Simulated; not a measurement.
**Au(100) / 1 layer Pd(100) / Au(100): conductance against the energy step**

Wanted: the least effort in the energy step that serves for the transmission of Au(100) / 1 layer Pd(100) / Au(100).

Program: an electronic-structure code. Level of theory: plane-wave DFT, PBE, PAW files; ballistic transport by layer matching (Landauer), zero bias. Results are calculated unless marked as measured.

### 1. The structure

The cell holds 10 atoms: 9 Au and 1 Pd. Its edges and angles: a = 2.884 Å, b = 2.884 Å, c = 20.121 Å, α = 90.0°, β = 90.0°, γ = 90.0°. It derives from Au and Pd. Regions: lead, 9 atoms (9 Au); films, 1 atom (1 Pd). The structure is stacked along c, and the current runs across the ab planes.

### 2. Rung 1

This rung of a ladder sets the energy step to 0.038 eV. Energies from -0.27 to 0.27 eV in steps of 0.038 eV cover the slope of the Fermi function at 300 K, so the program can form a conductance.

The input, input.yaml:

```yaml
crystal:
  lattice:
    - [2.8837582304, 0.0, 0.0]
    - [0.0, 2.8837582304, 0.0]
    - [0.0, 0.0, 20.1214358085]
  atoms:
    - { symbol: Au, position: [0.0, 0.0, 0.0506704646] }
    - { symbol: Au, position: [0.5, 0.5, 0.1520113937] }
    - { symbol: Au, position: [0.0, 0.0, 0.2533523228] }
    - { symbol: Au, position: [0.5, 0.5, 0.3546932519] }
    - { symbol: Pd, position: [0.0, 0.0, 0.4493295354] }
    - { symbol: Au, position: [0.5, 0.5, 0.543965819] }
    - { symbol: Au, position: [0.0, 0.0, 0.6453067481] }
    - { symbol: Au, position: [0.5, 0.5, 0.7466476772] }
    - { symbol: Au, position: [0.0, 0.0, 0.8479886063] }
    - { symbol: Au, position: [0.5, 0.5, 0.9493295354] }
kpoints:
  mp_grid: { grid: [11, 11, 2] }
hamiltonian:
  xc: pbe
scf:
  occupations: { method: fermi_dirac, width: 0.1 }
output:
  transmission:
    leads: [[0, 1]]
    kmesh: [16, 16]
    e_range: [-0.27, 0.27]
    de: 0.038
```

The run is started by

```console
> dft run input.yaml --threads 4 --pin off --max-ram 8192MiB --backend cpu --events-out ev --progress --plain --runs-dir out
```

Numbers of over 12 decimals in the logs are rounded to 6 here.

Log:

```text
Engine: dft, aarch64-unknown-linux-gnu
Pseudopotentials: kind: paw
Pseudopotential: Au, paw, valence charge 19, recommended cutoff 420 eV (normal), Au.paw
Pseudopotential: Pd, paw, valence charge 18, recommended cutoff 420 eV (normal), Pd.paw
Functional definition: PBE
  parameter kappa = 0.804
  parameter beta = 0.066725
  exchange = pbe_x(kappa = kappa, mu = beta*pi^2/3)
  correlation = pbe_c(beta = beta)
Crystal: 10 atoms, lattice volume = 167.331 Å³
Basis set: ecut = 420 eV, 3255 PW (Γ)
Bands: 114, of which v1, the nominal top of the filled ones, is band 95 counted from 1 (94 counted from 0)
Symmetry: 16 space group operations
Space group: P4/mmm (ITA 123), of the structure as read, at distance tolerance 5.5e-5 Å
k-points: 42 of 242
Non-local potential: Au, projectors of the file, l = 0: 3, l = 1: 2, l = 2: 2, l = 3: 1
Non-local potential: Pd, projectors of the file, l = 0: 2, l = 1: 2, l = 2: 2, l = 3: 1
PAW form: soft (Blöchl's): semilocal exchange-correlation on the pseudo side does not see the compensation charge
PAW one-centre angular grid: Au, 590 points (default); XC on 64 Gauss nodes
PAW one-centre angular grid: Pd, 590 points (default); XC on 64 Gauss nodes
Initial density: superposition of atomic densities (neutral atoms: chi_scale 0, normalization atom), corrected by the library's trained network
Initial wavefunctions: pseudopotential atomic-orbital guess
Functional: x = pbe(κ = 0.804, μ = 0.219515), c = pbe(β = 0.066725)
SCF iter   1: F=—  HF=-125316.869100 eV  |F-HF|=—  |Δ(HF+E_count)|=         —  Δρ=5.68e-3  dr2=9.47e-1  ethr=1.77e-3  ⟨swp⟩=5.1  Hψ=15093  notcnv=0  defer=261
preconditioner: auto → Kerker (q_TF=auto, 2.784 Å⁻¹)  [metal: Δε(μ)=0.014 eV  Ē_g=10.693 eV  σ=0.100 eV  W_gap=0.04  n_scr=60 (ndim 8)  ℏωp=30.0 eV  f_vac=0.000  D(μ)=2.64/eV (n_scr^D=10)]
SCF iter   2: F=—  HF=-125316.864955 eV  |F-HF|=—  |Δ(HF+E_count)|=   4.14e-3  Δρ=3.05e-3  dr2=5.15e-1  ethr=5.01e-4  ⟨swp⟩=1.1  Hψ=5555  notcnv=0  defer=279
SCF iter   3: F=—  HF=-125316.853733 eV  |F-HF|=—  |Δ(HF+E_count)|=   1.12e-2  Δρ=8.00e-4  dr2=6.43e-2  ethr=2.72e-4  ⟨swp⟩=1.0  Hψ=4386  notcnv=0  defer=279
SCF iter   4: F=—  HF=-125316.851805 eV  |F-HF|=—  |Δ(HF+E_count)|=   1.93e-3  Δρ=4.07e-4  dr2=3.65e-3  ethr=3.40e-5  ⟨swp⟩=1.0  Hψ=4386  notcnv=0  defer=279
SCF iter   5: F=—  HF=-125316.851703 eV  |F-HF|=—  |Δ(HF+E_count)|=   1.02e-4  Δρ=1.39e-4  dr2=6.17e-4  ethr=1.93e-6  ⟨swp⟩=1.0  Hψ=4510  notcnv=0  defer=279
SCF iter   6: F=—  HF=-125316.851672 eV  |F-HF|=—  |Δ(HF+E_count)|=   3.07e-5  Δρ=7.17e-5  dr2=7.68e-5  ethr=3.26e-7  ⟨swp⟩=1.0  Hψ=4387  notcnv=0  defer=279
SCF iter   7: F=—  HF=-125316.851666 eV  |F-HF|=—  |Δ(HF+E_count)|=   6.41e-6  Δρ=3.74e-5  dr2=1.35e-5  ethr=4.06e-8  ⟨swp⟩=1.3  Hψ=4606  notcnv=0  defer=287
SCF iter   8: F=—  HF=-125316.851665 eV  |F-HF|=—  |Δ(HF+E_count)|=   5.58e-7  Δρ=9.61e-6  dr2=1.62e-6  ethr=7.14e-9  ⟨swp⟩=1.1  Hψ=4455  notcnv=0  defer=287
SCF iter   9: F=—  HF=-125316.851665 eV  |F-HF|=—  |Δ(HF+E_count)|=   7.11e-8  Δρ=5.27e-6  dr2=2.22e-7  ethr=8.58e-10  ⟨swp⟩=1.1  Hψ=4394  notcnv=0  defer=287
SCF iter  10: F=-125316.851665 eV  HF=-125316.851665 eV  |F-HF|=1.60e-8  |Δ(HF+E_count)|=   1.26e-8  Δρ=1.35e-6  dr2=1.74e-8  ethr=5.29e-11  ⟨swp⟩=9.2  Hψ=15909  notcnv=0
SCF 1 converged in 10 iterations: F = -125316.851665 eV  dr2 = 1.74e-8
  greatest PAW one-centre occupation: 1.000 electrons in one spin orbital (limit 2), on the Au atom at site 5 (counted from 0), in its partial waves of l = 0
transmission: 123 of 1215 steps passed
transmission: 243 of 1215 steps passed
[...]
transmission: 1215 of 1215 steps passed
SCF converged after 10 iterations
Free energy (F): -125316.851665 eV
Harris-Foulkes:  -125316.851665 eV  (|F-HF|=1.60e-8)
Internal energy: -125316.753201 eV  (E = F + TS)
E sigma→0 (E₀):  -125316.802433 eV
Entropy (-TS):   -0.098464 eV (-9.846 meV/atom)
Fermi energy:    20.663866 eV
--- Per-component energies (eV) ---
  E_band       = -1972.240492
  E_kinetic    = 5962.635808
  E_local      = -17081.555204  (includes V_loc(G=0)·N_el)
  E_nonlocal   = 885.615460
  E_hartree    = 7268.586686
  E_xc         = -2223.572301
  E_vxc        = -2692.697645  (∫ρ·V_xc dr)
  E_paw        = -91111.057430  (= ΣΔE_a)
  E_vpaw       = -3583.423018  (= ΣTr[D̂ρ^β])
  E_aug_tail   = 0.013615  (compensation charges beyond the density's cutoff)
  E_ewald      = -29017.419834
  E_smearing   = -0.098464  (= −TS)
  E_closure    = 0.000000  (closes the sum)
  Σ components = -125316.851665   (vs F -125316.851665, Δ=0.00e0)
--- Band table (eV; the first three rows and the last of 42) ---
  k-point 0: bands = [... 91 lower, 18.7763, 18.8261, 18.8261, 19.8490, 19.8953, 19.8953, 19.9583, 20.0144, ... 15 higher]
  k-point 1: bands = [... 91 lower, 18.6161, 18.8977, 18.8977, 19.0782, 19.8929, 19.8929, 20.0144, 21.1056, ... 15 higher]
  k-point 2: bands = [... 91 lower, 18.7125, 18.8700, 18.9710, 19.3163, 19.9181, 19.9717, 20.7067, 20.7607, ... 15 higher]
  k-point 41: bands = [... 91 lower, 21.7941, 22.5561, 22.7967, 23.6484, 23.7549, 24.8457, 24.9075, 24.9513, ... 15 higher]
--- Transmission ---
  basis      : 69 plane waves across, 27 finite elements along
  points     : 45, standing for a mesh of 16 x 16
  filling    : by the input's occupations and mesh, since the crystals that have channels conduct as metals do. If one of these is a semiconductor, that mesh has misplaced its level
  energies   : 15 from -0.270000 to 0.262000 eV about the Fermi level, 0.038000 eV apart; the leads are filled to 0.000000 eV, and channels, transmission and decay are at -0.004000 eV
  crystal 0  : Au1, at the sites [0, 1], period 2.0391 Å, over 18.35 Å; its Hamiltonian steps by up to 6.2 meV
    offset         : up to 0.0000 Å between an atom of the period and one for which it stands
    filled         : 24.4 meV over the level at which it is neutral
    channels       : 9.414062e-1 a spin
    conductance    : 8.7598e14 S/m² at 300 K; may be off by some 0.0 % by where its bands' edges are placed, 8.9 % from the k-mesh, 0.3 % from the distance to neutral
    slowest decay  : 0.1268 /Å at (0.5000, 0.2500)
  junction   : crystal 0 to crystal 0, -0.70 to 17.38 Å
    transmission   : 8.218065e-1 a spin
    conductance    : 7.6570e14 S/m² at 300 K (7.1151e14 on every other point, 7.6581e14 on every other energy)
    error estimate : 0.0 % from the energy spacing and 0.0 % from band edges of the leads and from resonances (wavevectors taken as independent; lower de), 6.3 % from the k-mesh, 0.4 % from the steps of its leads' Hamiltonians or their offsets (lay more layers), 0.8 % from the distance to neutral
    resistance     : 1.6448e-4 Ω µm² beyond half of each lead's own
```

Run time: 35 s. Hardware: 4 threads of Arm Neoverse V1, shared host; peak memory 0.94 GiB.

Numbers from this step:

```yaml
free_energy: -125316.8517 eV
energy_at_zero_smearing: -125316.8024 eV
fermi_energy: 20.66 eV
cell_area: 8.316 Å²
step_of_the_lead_s_potential: 6.2 meV
ballistic_conductance_of_the_lead: 8.76e14 S/m²
estimated_errors_of_the_lead_s_conductance: 0, 8.9, 0.3 % (band edges, k-mesh, distance from neutral)
lead_conductance_per_cell: 0.9402 G₀
conductance_of_the_junction: 7.66e14 S/m²
junction_conductance_per_cell: 0.8218 G₀
estimated_errors_of_the_junction_s_conductance: 0, 0, 6.3, 0.4, 0.8 % (energy step, band edges, k-mesh, leads' steps, distance from neutral)
area_resistance_that_the_stack_adds_contact_term_taken_off_spin_by_spin: 0.1645 fΩ m²
```

Per spin. The transmission, zone mean by energy, zero at the Fermi level:

```
energy (eV)  transmission, zone mean
     -0.270                    0.730
     -0.232                    0.727
     -0.194                    0.740
     -0.156                    0.767
     -0.118                    0.786
     -0.080                    0.800
     -0.042                    0.812
     -0.004                    0.822
      0.034                    0.831
      0.072                    0.839
      0.110                    0.846
      0.148                    0.853
      0.186                    0.859
      0.224                    0.865
      0.262                    0.870
```

Per spin. The open channels, zone mean, lead by energy, zero at the Fermi level:

```
energy (eV)  open channels, zone mean, lead
     -0.270                           0.863
     -0.232                           0.863
     -0.194                           0.895
     -0.156                           0.910
     -0.118                           0.910
     -0.080                           0.910
     -0.042                           0.941
     -0.004                           0.941
      0.034                           0.941
      0.072                           0.941
      0.110                           0.973
      0.148                           0.973
      0.186                           0.973
      0.224                           0.973
      0.262                           0.973
```

Transmission over k1 and k2. At -0.0040 eV from the Fermi level (the log's summary may quote the solved energy on the other side of it).

Values, 16 rows by 16 columns:
```
0.000 0.532 0.871 0.841 0.751 0.615 0.543 0.956 0.988 0.956 0.543 0.615 0.751 0.841 0.871 0.532
0.000 0.871 0.998 0.998 0.993 0.986 0.988 0.992 0.991 0.992 0.988 0.986 0.993 0.998 0.998 0.871
0.000 0.841 0.998 0.999 0.993 0.986 0.985 0.991 0.993 0.991 0.985 0.986 0.993 0.999 0.998 0.841
0.000 0.751 0.993 0.993 0.982 0.972 0.978 0.992 0.996 0.992 0.978 0.972 0.982 0.993 0.993 0.751
0.042 0.615 0.986 0.986 0.972 0.966 0.978 0.995 0.999 0.995 0.978 0.966 0.972 0.986 0.986 0.615
0.080 0.543 0.988 0.985 0.978 0.978 0.988 0.999 1.000 0.999 0.988 0.978 0.978 0.985 0.988 0.543
0.000 0.956 0.992 0.991 0.992 0.995 0.999 0.998 0.991 0.998 0.999 0.995 0.992 0.991 0.992 0.956
0.000 0.988 0.991 0.993 0.996 0.999 1.000 0.991 0.976 0.991 1.000 0.999 0.996 0.993 0.991 0.988
0.000 0.956 0.992 0.991 0.992 0.995 0.999 0.998 0.991 0.998 0.999 0.995 0.992 0.991 0.992 0.956
0.080 0.543 0.988 0.985 0.978 0.978 0.988 0.999 1.000 0.999 0.988 0.978 0.978 0.985 0.988 0.543
0.042 0.615 0.986 0.986 0.972 0.966 0.978 0.995 0.999 0.995 0.978 0.966 0.972 0.986 0.986 0.615
0.000 0.751 0.993 0.993 0.982 0.972 0.978 0.992 0.996 0.992 0.978 0.972 0.982 0.993 0.993 0.751
0.000 0.841 0.998 0.999 0.993 0.986 0.985 0.991 0.993 0.991 0.985 0.986 0.993 0.999 0.998 0.841
0.000 0.871 0.998 0.998 0.993 0.986 0.988 0.992 0.991 0.992 0.988 0.986 0.993 0.998 0.998 0.871
0.000 0.532 0.871 0.841 0.751 0.615 0.543 0.956 0.988 0.956 0.543 0.615 0.751 0.841 0.871 0.532
0.000 0.000 0.000 0.000 0.000 0.042 0.080 0.000 0.000 0.000 0.080 0.042 0.000 0.000 0.000 0.000
```
Columns: k1 (b1) from -0.5 to 0.438; rows upwards: k2 (b2) from -0.5 to 0.438.

The lead's potential steps by 6.2 meV from period to period, small in itself. The program estimates the junction's conductance to 6.3 % from the k-mesh, 0.8 % from the leads' distance from neutral and 0.4 % from their steps.

By hand: 1/G − 1/G_lead = 1/0.7657 − 1/0.8760 = 0.164 fΩ m² with G in 10¹⁵ S/m².

### 3. Rung 2

This rung of a ladder sets the energy step to 0.026 eV.

Edit input.yaml of step 2 so:

```diff
@@ -27,2 +27,2 @@
     e_range: [-0.27, 0.27]
-    de: 0.038
+    de: 0.026
```

Log:

```text
[...]
Crystal: 10 atoms, lattice volume = 167.331 Å³
Basis set: ecut = 420 eV, 3255 PW (Γ)
Bands: 114, of which v1, the nominal top of the filled ones, is band 95 counted from 1 (94 counted from 0)
Symmetry: 16 space group operations
[...]
k-points: 42 of 242
[...]
--- Transmission ---
  basis      : 69 plane waves across, 30 finite elements along
  points     : 45, standing for a mesh of 16 x 16
[...]
filled         : 24.4 meV over the level at which it is neutral
    channels       : 9.414062e-1 a spin
[...]
slowest decay  : 0.1303 /Å at (0.5000, 0.2500)
  junction   : crystal 0 to crystal 0, -0.70 to 17.38 Å
    transmission   : 8.202994e-1 a spin
[...]
resistance     : 1.6450e-4 Ω µm² beyond half of each lead's own
[key lines of the parts left out:]
SCF converged after 10 iterations
Free energy (F): -125316.851665 eV
Fermi energy:    20.663866 eV
```

Wall time 40 s (4 threads); peak memory 0.94 GiB; 2.4 min of CPU time.

The conductance of the junction is 7.7e14 S/m², 0.0078 % under the 7.7e14 S/m² of the last finished run, within the error estimates, leads' steps apart, of 6.3 and 6.3 %.

### 4. Rung 3

This rung of a ladder sets the energy step to 0.013 eV.

Edit input.yaml of step 3 so:

```diff
@@ -27,2 +27,2 @@
     e_range: [-0.27, 0.27]
-    de: 0.026
+    de: 0.013
```

Log:

```text
[...]
Crystal: 10 atoms, lattice volume = 167.331 Å³
Basis set: ecut = 420 eV, 3255 PW (Γ)
Bands: 114, of which v1, the nominal top of the filled ones, is band 95 counted from 1 (94 counted from 0)
Symmetry: 16 space group operations
[...]
k-points: 42 of 242
[...]
--- Transmission ---
  basis      : 69 plane waves across, 30 finite elements along
  points     : 45, standing for a mesh of 16 x 16
[...]
filled         : 24.4 meV over the level at which it is neutral
    channels       : 9.414062e-1 a spin
[...]
slowest decay  : 0.1227 /Å at (0.5000, 0.2500)
  junction   : crystal 0 to crystal 0, -0.70 to 17.38 Å
    transmission   : 8.235232e-1 a spin
[...]
resistance     : 1.6449e-4 Ω µm² beyond half of each lead's own
[key lines of the parts left out:]
SCF converged after 10 iterations
Free energy (F): -125316.851665 eV
Fermi energy:    20.663866 eV
```

Elapsed: 56 s, on 4 threads; peak memory 0.94 GiB.

Per spin. Transmission, zone mean against energy, zero at the Fermi level:

```
energy (eV)  transmission, zone mean
     -0.270                    0.730
     -0.257                    0.730
     -0.244                    0.728
     -0.231                    0.727
     -0.218                    0.727
     -0.192                    0.742
     -0.179                    0.751
     -0.166                    0.760
     -0.153                    0.768
     -0.140                    0.775
     -0.127                    0.782
     -0.114                    0.787
     -0.101                    0.792
     -0.088                    0.797
     -0.062                    0.806
     -0.049                    0.810
     -0.036                    0.813
     -0.023                    0.817
     -0.010                    0.820
      0.003                    0.824
      0.016                    0.827
      0.029                    0.830
      0.042                    0.832
      0.055                    0.835
      0.081                    0.840
      0.094                    0.843
      0.107                    0.845
      0.120                    0.848
      0.133                    0.850
      0.146                    0.853
      0.159                    0.855
      0.172                    0.857
      0.185                    0.859
      0.211                    0.863
      0.224                    0.865
      0.237                    0.867
      0.250                    0.868
      0.263                    0.870
```

The conductance of the junction is 7.7e14 S/m², 0 % under the 7.7e14 S/m² of the last finished run, within the error estimates, leads' steps apart, of 6.3 and 6.3 %.

(Continued in part 2 of 2.)

[Logs are printed without paths, hosts, clocks, repeated set-up lines and the standing remarks that a program may print on its own settings, such as how far it seeks lower states.]

[Hosts, paths, dates, database ids (printed as entryN), source tags and the programs' standing remarks are cut or masked in the printed files.]
